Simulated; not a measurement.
**From PBE to G0W0: WS2/WS2/WS2 (multilayer of trigonal-prismatic sheets)**

How far does one-shot GW move the PBE gap of WS2/WS2/WS2 (multilayer of trigonal-prismatic sheets)?

Method: PBE, then G0W0 on it, plane waves, PAW.

## 1. Set-up

The cell holds 9 atoms: 3 W and 6 S. Cell: a = 3.185 Å, b = 3.185 Å, c = 58.000 Å, α = 90.0°, β = 90.0°, γ = 120.0°. Regions: layer 1 (WS2), 3 atoms (1 W and 2 S); layer 2 (WS2), 3 atoms (1 W and 2 S); layer 3 (WS2), 3 atoms (1 W and 2 S). Vacuum lies along c.

As a file:

```cif
data_structure
_symmetry_space_group_name_H-M 'P 1'
_symmetry_Int_Tables_number 1
_cell_length_a 3.1850
_cell_length_b 3.1850
_cell_length_c 58.0000
_cell_angle_alpha 90.000
_cell_angle_beta 90.000
_cell_angle_gamma 120.000
_cell_volume 509.54
loop_
_atom_site_label
_atom_site_type_symbol
_atom_site_fract_x
_atom_site_fract_y
_atom_site_fract_z
_atom_site_occupancy
W1 W 0.33333 0.66667 0.39414 1
S2 S 0.66667 0.33333 0.42121 1
S3 S 0.66667 0.33333 0.36707 1
W4 W 0.66667 0.33333 0.50000 1
S5 S 0.33333 0.66667 0.52707 1
S6 S 0.33333 0.66667 0.47293 1
W7 W 0.33333 0.66667 0.60586 1
S8 S 0.66667 0.33333 0.63293 1
S9 S 0.66667 0.33333 0.57879 1
```

The start is a generated structure, not a measured one. At the settings of the band run the largest force is still 0.12 eV/Å. Spin-orbit coupling is left out unless a step names it. The default PAW set here is soft_2. Its files were made with PBE. The Coulomb interaction is cut off across the vacuum.

## 2. Relaxation

Gaps follow bond lengths, so the structure is brought to rest first.

This step: DFT, PBE-D3(BJ), plane waves, PAW.

Contents of input.yaml:

```yaml
crystal:
  lattice:
    - [3.185, 0.0, 0.0]
    - [-1.5925, 2.7582909111, 0.0]
    - [0.0, 0.0, 58.0]
  atoms:
    - { symbol: W, position: [0.3333333333, 0.6666666667, 0.394137931] }
    - { symbol: S, position: [0.6666666667, 0.3333333333, 0.4212068966] }
    - { symbol: S, position: [0.6666666667, 0.3333333333, 0.3670689656] }
    - { symbol: W, position: [0.6666666667, 0.3333333333, 0.5] }
    - { symbol: S, position: [0.3333333333, 0.6666666667, 0.5270689655] }
    - { symbol: S, position: [0.3333333333, 0.6666666667, 0.4729310345] }
    - { symbol: W, position: [0.3333333333, 0.6666666667, 0.605862069] }
    - { symbol: S, position: [0.6666666667, 0.3333333333, 0.6329310344] }
    - { symbol: S, position: [0.6666666667, 0.3333333333, 0.5787931034] }
  periodic: [true, true, false]
kpoints:
  mp_grid: { grid: [9, 9, 1] }
hamiltonian:
  xc: pbe
  dispersion: d3bj
scf:
  occupations: { method: fermi_dirac, width: 0.02 }
relax:
  f_tol: 0.01
  max_steps: 100
  cell: {}
```

Started as:

```
dft run input.yaml --threads 3 --pin off --max-ram 92160MiB --backend cuda --events-out ev --progress --plain --runs-dir out --devices 1 --max-vram 13GiB
```

Numbers of over 12 decimals in the logs are rounded to 6 here.

Log:

```text
GPUs: using 1 of 1 available (devices: 1).
Engine: dft, x86_64-unknown-linux-gnu
Pseudopotentials: kind: paw
Pseudopotential: W, paw, valence charge 14, recommended cutoff 420 eV (normal), W.paw
Pseudopotential: S, paw, valence charge 6, recommended cutoff 420 eV (normal), S.paw
Functional definition: PBE
  parameter kappa = 0.804
  parameter beta = 0.066725
  exchange = pbe_x(kappa = kappa, mu = beta*pi^2/3)
  correlation = pbe_c(beta = beta)
device memory: the entry about to start is reckoned to put 4.9 GiB on a device that reports 34.4 GiB free (of which the cap on the GPU budget leaves the run 13.0 GiB)
GPU FFT provider: cuFFT
GPU libraries: cuBLAS 13.8.2, cuFFT 12.4.0, cuSOLVER 12.3.4
Crystal: 9 atoms, lattice volume = 509.539 Å³
Basis set: ecut = 420 eV, 10045 PW (Γ), exchange–correlation on 48×48×800 points (8 copies of the dense FFT grid, shifted against one another)
Bands: 48, of which v1, the nominal top of the filled ones, is band 39 counted from 1 (38 counted from 0)
Symmetry: 12 space group operations
Space group: P-6m2 (ITA 187), of the structure as read, at distance tolerance 8.0e-5 Å
k-points: 12 of 81 (time reversal used)
Non-local potential: W, projectors of the file, l = 0: 3, l = 1: 2, l = 2: 2, l = 3: 1
Non-local potential: S, projectors of the file, l = 0: 2, l = 1: 2, l = 2: 2
PAW form: soft (Blöchl's): semilocal exchange-correlation on the pseudo side does not see the compensation charge
PAW one-centre angular grid: W, 590 points (default); XC on 64 Gauss nodes
PAW one-centre angular grid: S, 110 points (default); XC on 64 Gauss nodes
Initial density: superposition of atomic densities (neutral atoms: chi_scale 0, normalization atom), corrected by the library's trained network
Initial wavefunctions: pseudopotential atomic-orbital guess
GPU buffer pool allocated for 230400 grid points (all kernels)
GPU transforms: local potential and band sums: pruned to the plane-wave sphere, on 24×24×400
Functional: x = pbe(κ = 0.804, μ = 0.219515), c = pbe(β = 0.066725)
SCF iter   1: F=—  HF=-36577.613380 eV  |F-HF|=—  |Δ(HF+E_count)|=         —  Δρ=2.96e-3  dr2=5.84e-2  ethr=1.77e-3  ⟨swp⟩=13.6  Hψ=3915  notcnv=0
preconditioner: auto → Resta (q_TF=auto, 1.995 Å⁻¹)  ε∞=3.1  [insulator: Δε(μ)=1.127 eV  Ē_g=8.323 eV  σ=0.020 eV  W_gap=1.00  n_scr=36 (ndim 8)  ℏωp=12.1 eV  f_vac=0.672  D(μ)=0.00/eV (n_scr^D=0)  ε∞_Penn≈3.1  vacuum switching on, ρ_ref=5.0e-3 e/Å³]
SCF iter   2: F=—  HF=-36577.627518 eV  |F-HF|=—  |Δ(HF+E_count)|=   1.41e-2  Δρ=1.80e-3  dr2=3.78e-2  ethr=7.48e-5  ⟨swp⟩=4.7  Hψ=1644  notcnv=0  defer=31
SCF iter   3: F=—  HF=-36577.626840 eV  |F-HF|=—  |Δ(HF+E_count)|=   6.78e-4  Δρ=1.17e-3  dr2=3.08e-3  ethr=4.85e-5  ⟨swp⟩=3.4  Hψ=1037  notcnv=0  defer=31
SCF iter   4: F=—  HF=-36577.631521 eV  |F-HF|=—  |Δ(HF+E_count)|=   4.68e-3  Δρ=4.32e-4  dr2=2.06e-3  ethr=3.95e-6  ⟨swp⟩=3.8  Hψ=1420  notcnv=0  defer=31
SCF iter   5: F=—  HF=-36577.631579 eV  |F-HF|=—  |Δ(HF+E_count)|=   5.82e-5  Δρ=8.88e-5  dr2=5.78e-5  ethr=2.64e-6  ⟨swp⟩=2.6  Hψ=888  notcnv=0  defer=31
SCF iter   6: F=—  HF=-36577.631673 eV  |F-HF|=—  |Δ(HF+E_count)|=   9.44e-5  Δρ=3.26e-5  dr2=8.83e-6  ethr=7.42e-8  ⟨swp⟩=3.5  Hψ=1371  notcnv=0  defer=31
SCF iter   7: F=—  HF=-36577.631677 eV  |F-HF|=—  |Δ(HF+E_count)|=   3.12e-6  Δρ=1.05e-5  dr2=1.29e-6  ethr=1.13e-8  ⟨swp⟩=2.8  Hψ=1034  notcnv=0  defer=31
SCF iter   8: F=—  HF=-36577.631677 eV  |F-HF|=—  |Δ(HF+E_count)|=   4.59e-7  Δρ=4.96e-6  dr2=3.32e-7  ethr=1.65e-9  ⟨swp⟩=3.2  Hψ=1111  notcnv=0  defer=31
SCF iter   9: F=-36577.631677 eV  HF=-36577.631677 eV  |F-HF|=5.56e-8  |Δ(HF+E_count)|=   5.11e-8  Δρ=2.75e-6  dr2=9.63e-8  ethr=1.28e-10  ⟨swp⟩=7.8  Hψ=2930  notcnv=0
SCF 1 converged in 9 iterations: F = -36577.631677 eV  dr2 = 9.63e-8
  greatest PAW one-centre occupation: 1.000 electrons in one spin orbital (limit 2), on the W atom at site 6 (counted from 0), in its partial waves of l = 0
relax step   1: F+E_penalty+E_count = -36577.63167696 eV  Δ(F+E_penalty+E_count) = +0.000e0 eV  max|allowed force component| = 8.795e-2 eV/Å  Δτ_max = 0.0000 Å  P = -5.476 N/m  Ω = 509.539 Å³  fix = [c, alpha, beta]  reactions: c -0.000 N/m  (9 SCF iters, dr2 threshold 1.00e-7 eV, accepted)
[...]
relax step   2: F+E_penalty+E_count = -36577.61668259 eV  Δ(F+E_penalty+E_count) = +1.499e-2 eV  max|allowed force component| = 2.399e-1 eV/Å  Δτ_max = 0.1469 Å  P = +4.925 N/m  Ω = 489.719 Å³  energy of the carried Pulay correction = +1.106e-3 eV  fix = [c, alpha, beta]  (9 SCF iters, dr2 threshold 9.00e-7 eV, rejected (line search))
[...]
relax step   3: F+E_penalty+E_count = -36577.66045840 eV  Δ(F+E_penalty+E_count) = -2.878e-2 eV  max|allowed force component| = 3.333e-2 eV/Å  Δτ_max = 0.0422 Å  P = -0.327 N/m  Ω = 500.439 Å³  energy of the carried Pulay correction = +5.024e-4 eV  fix = [c, alpha, beta]  reactions: c -0.000 N/m  (15 SCF iters, accepted)
[...]
relax step   4: F+E_penalty+E_count = -36577.66094359 eV  Δ(F+E_penalty+E_count) = -4.852e-4 eV  max|allowed force component| = 1.796e-2 eV/Å  Δτ_max = 0.0344 Å  P = -0.063 N/m  Ω = 500.268 Å³  energy of the carried Pulay correction = +5.119e-4 eV  fix = [c, alpha, beta]  reactions: c -0.000 N/m  (9 SCF iters, dr2 threshold 6.94e-8 eV, accepted)
[...]
relax step   5: F+E_penalty+E_count = -36577.66099385 eV  Δ(F+E_penalty+E_count) = -5.026e-5 eV  max|allowed force component| = 8.874e-3 eV/Å  Δτ_max = 0.0085 Å  P = +0.048 N/m  Ω = 500.264 Å³  energy of the carried Pulay correction = +5.121e-4 eV  fix = [c, alpha, beta]  reactions: c +0.000 N/m  (8 SCF iters, dr2 threshold 2.02e-8 eV, accepted)
[...]
relax step   6: F+E_penalty+E_count = -36577.66049726 eV  Δ(F+E_penalty+E_count) = +4.966e-4 eV  max|allowed force component| = 8.947e-3 eV/Å  Δτ_max = 0.0000 Å  P = +0.046 N/m  Ω = 500.264 Å³  fix = [c, alpha, beta]  reactions: c +0.000 N/m  stress off target by 4.63e-2 N/m on what of the cell is left free  SCF on the basis re-selected at this cell (its energy is not comparable with the rows above)  (7 SCF iters)
basis re-selected at this cell: Δ(F+E_penalty+E_count) = +4.966e-4 eV, ΔP = -0.001 N/m vs the last step (what re-selecting the basis moved, of the pressure what is left beyond the Pulay correction that the steps carried, after the strain that the cell walked since its last selection, with what the two solves' SCF thresholds leave and, on support functions, any second-order correction that the steps lacked; it is no m [...]
SCF converged after 7 iterations
Free energy (F): -36577.660497 eV
Harris-Foulkes:  -36577.660497 eV  (|F-HF|=1.75e-10)
Internal energy: -36577.660497 eV  (E = F + TS)
E sigma→0 (E₀):  -36577.660497 eV
Fermi energy:    -4.540920 eV
--- Per-component energies (eV) ---
  E_band       = -1867.866042
  E_kinetic    = 2000.930989
  E_local      = -554669.351235  (includes V_loc(G=0)·N_el)
  E_nonlocal   = 172.112315
  E_hartree    = 276140.053953
  E_xc         = -1387.358135
  E_vxc        = -1246.306957  (∫ρ·V_xc dr)
  E_paw        = -29289.464780  (= ΣΔE_a)
  E_vpaw       = -405.358991  (= ΣTr[D̂ρ^β])
  E_aug_tail   = -0.000186  (compensation charges beyond the density's cutoff)
  E_ewald      = 270458.934456
  E_disp       = -3.517873  (pairwise vdW)
  E_smearing   = -0.000000  (= −TS)
  E_closure    = -0.000000  (closes the sum)
  Σ components = -36577.660497   (vs F -36577.660497, Δ=0.00e0)
--- Forces (eV/Å), atoms counted from 1 ---
  atom   1  W      0.00000000     0.00000000    -0.00100562
  atom   2  S      0.00000000    -0.00000000     0.00654268
  atom   3  S     -0.00000000    -0.00000000    -0.00479827
  atom   4  W      0.00000000    -0.00000000    -0.00000000
  atom   5  S     -0.00000000     0.00000000     0.00894720
  atom   6  S     -0.00000000     0.00000000    -0.00894720
  atom   7  W     -0.00000000     0.00000000     0.00100562
  atom   8  S     -0.00000000    -0.00000000     0.00479827
  atom   9  S     -0.00000000    -0.00000000    -0.00654268
  max |Σ_I F_I| component: 2.78e-17 eV/Å
--- 2D stress c σ (N/m, compression-positive) ---
        0.046340      -0.000000      -0.000000
       -0.000000       0.046340      -0.000000
       -0.000000      -0.000000       0.000000
  P = ½ c Tr σ = 0.0463 N/m
--- Band table (eV; the first three rows and the last of 12) ---
  k-point 0: bands = [... 35 lower, -7.0384, -6.1023, -5.5018, -5.1342, -2.7774, -2.7774, -2.7693, -2.7693, ... 5 higher]
  k-point 1: bands = [... 35 lower, -6.7115, -6.1269, -5.7085, -5.5019, -3.0879, -3.0232, -2.9261, -2.9015, ... 5 higher]
  k-point 2: bands = [... 35 lower, -6.9597, -6.4745, -6.3952, -6.3847, -3.6291, -3.3656, -3.1823, -3.0791, ... 5 higher]
  k-point 11: bands = [... 35 lower, -8.0293, -5.7930, -5.7036, -5.6223, -3.7699, -3.7565, -3.7564, -2.9129, ... 5 higher]
--- Relaxed structure (5 steps of the walk, 4 accepted, 1 SCFs on fresh bases) ---
  F+E_penalty+E_count = -36577.66049726 eV   max|allowed force component| = 8.947e-3 eV/Å   (the final SCF, on the basis selected at the relaxed cell)
  cell:  # Å, volume = 500.2639 Å³
    - [3.155878, -1.616569016067665e-18, 0]
    - [-1.577939, 2.733071, 0]
    - [0, 0, 58.0]
  atoms:
    - { symbol: W, position: [0.333333, 0.666667, 0.395192] }
    - { symbol: S, position: [0.666667, 0.333333, 0.422340] }
    - { symbol: S, position: [0.666667, 0.333333, 0.368010] }
    - { symbol: W, position: [0.666667, 0.333333, 0.5] }
    - { symbol: S, position: [0.333333, 0.666667, 0.527135] }
    - { symbol: S, position: [0.333333, 0.666667, 0.472865] }
    - { symbol: W, position: [0.333333, 0.666667, 0.604808] }
    - { symbol: S, position: [0.666667, 0.333333, 0.631990] }
    - { symbol: S, position: [0.666667, 0.333333, 0.577660] }
```

Elapsed: 19 s, on 1 × NVIDIA H100 80GB HBM3 (shared by 6 runs) with 3 threads of AMD EPYC 7R13 (Zen 3), shared host; peak memory 1.1 GiB; 37 s of CPU time.

The steps of the relaxation:

```
step  energy less that of the first step (eV)  largest force component (eV/Å)  volume (Å³)
   1                                   0.0000                          0.0879       509.54
   2                                   0.0150                          0.2399       489.72
   3                                  -0.0288                          0.0333       500.44
   4                                  -0.0293                          0.0180       500.27
   5                                  -0.0293                          0.0089       500.26
  6*                                  -0.0288                          0.0089       500.26
```

Relaxation steps marked * repeat the geometry before them on a plane-wave basis chosen anew for their cell, so energy and pressure can jump there. Relaxation step 2 was tried and not accepted.

The run keeps the 12 symmetry operations that it works with, so distortions that break them were not tested.

```
cell as run  before  after  change
      a (Å)   3.185  3.156  -0.9 %
      b (Å)   3.185  3.156  -0.9 %
```

The atoms that moved most (Å, along periodic axes as changes of fractional coordinates times the final cell, across vacuum about the mean position):

```
atom     dx     dy      dz  length
  S9  0.000  0.000  -0.066   0.066
  S2  0.000  0.000   0.066   0.066
  W7  0.000  0.000  -0.061   0.061
  W1  0.000  0.000   0.061   0.061
  S8  0.000  0.000  -0.055   0.055
  S3  0.000  0.000   0.055   0.055
```

The relaxed structure:

```cif
data_structure
_symmetry_space_group_name_H-M 'P 1'
_symmetry_Int_Tables_number 1
_cell_length_a 3.1559
_cell_length_b 3.1559
_cell_length_c 58.0000
_cell_angle_alpha 90.000
_cell_angle_beta 90.000
_cell_angle_gamma 120.000
_cell_volume 500.26
loop_
_atom_site_label
_atom_site_type_symbol
_atom_site_fract_x
_atom_site_fract_y
_atom_site_fract_z
_atom_site_occupancy
W1 W 0.33333 0.66667 0.39519 1
S2 S 0.66667 0.33333 0.42234 1
S3 S 0.66667 0.33333 0.36801 1
W4 W 0.66667 0.33333 0.50000 1
S5 S 0.33333 0.66667 0.52714 1
S6 S 0.33333 0.66667 0.47286 1
W7 W 0.33333 0.66667 0.60481 1
S8 S 0.66667 0.33333 0.63199 1
S9 S 0.66667 0.33333 0.57766 1
```

(Part 1 of 3 ends here.)

[Paths, hosts, dates, memory and timing lines, banners, echoed tables and standing remarks are left out of the program output.]

[Logs are printed without paths, hosts, clocks, repeated set-up lines and the standing remarks that a program may print on its own settings, such as how far it seeks lower states.]

[Runs of the session that timed out or met a known fault of the program may be left out.]

[Cells called generated may have been cut or substituted from an entry of the Crystallography Open Database or the Materials Project.]

[Hosts, paths, dates, database ids (printed as entryN), source tags and the programs' standing remarks are cut or masked in the printed files.]
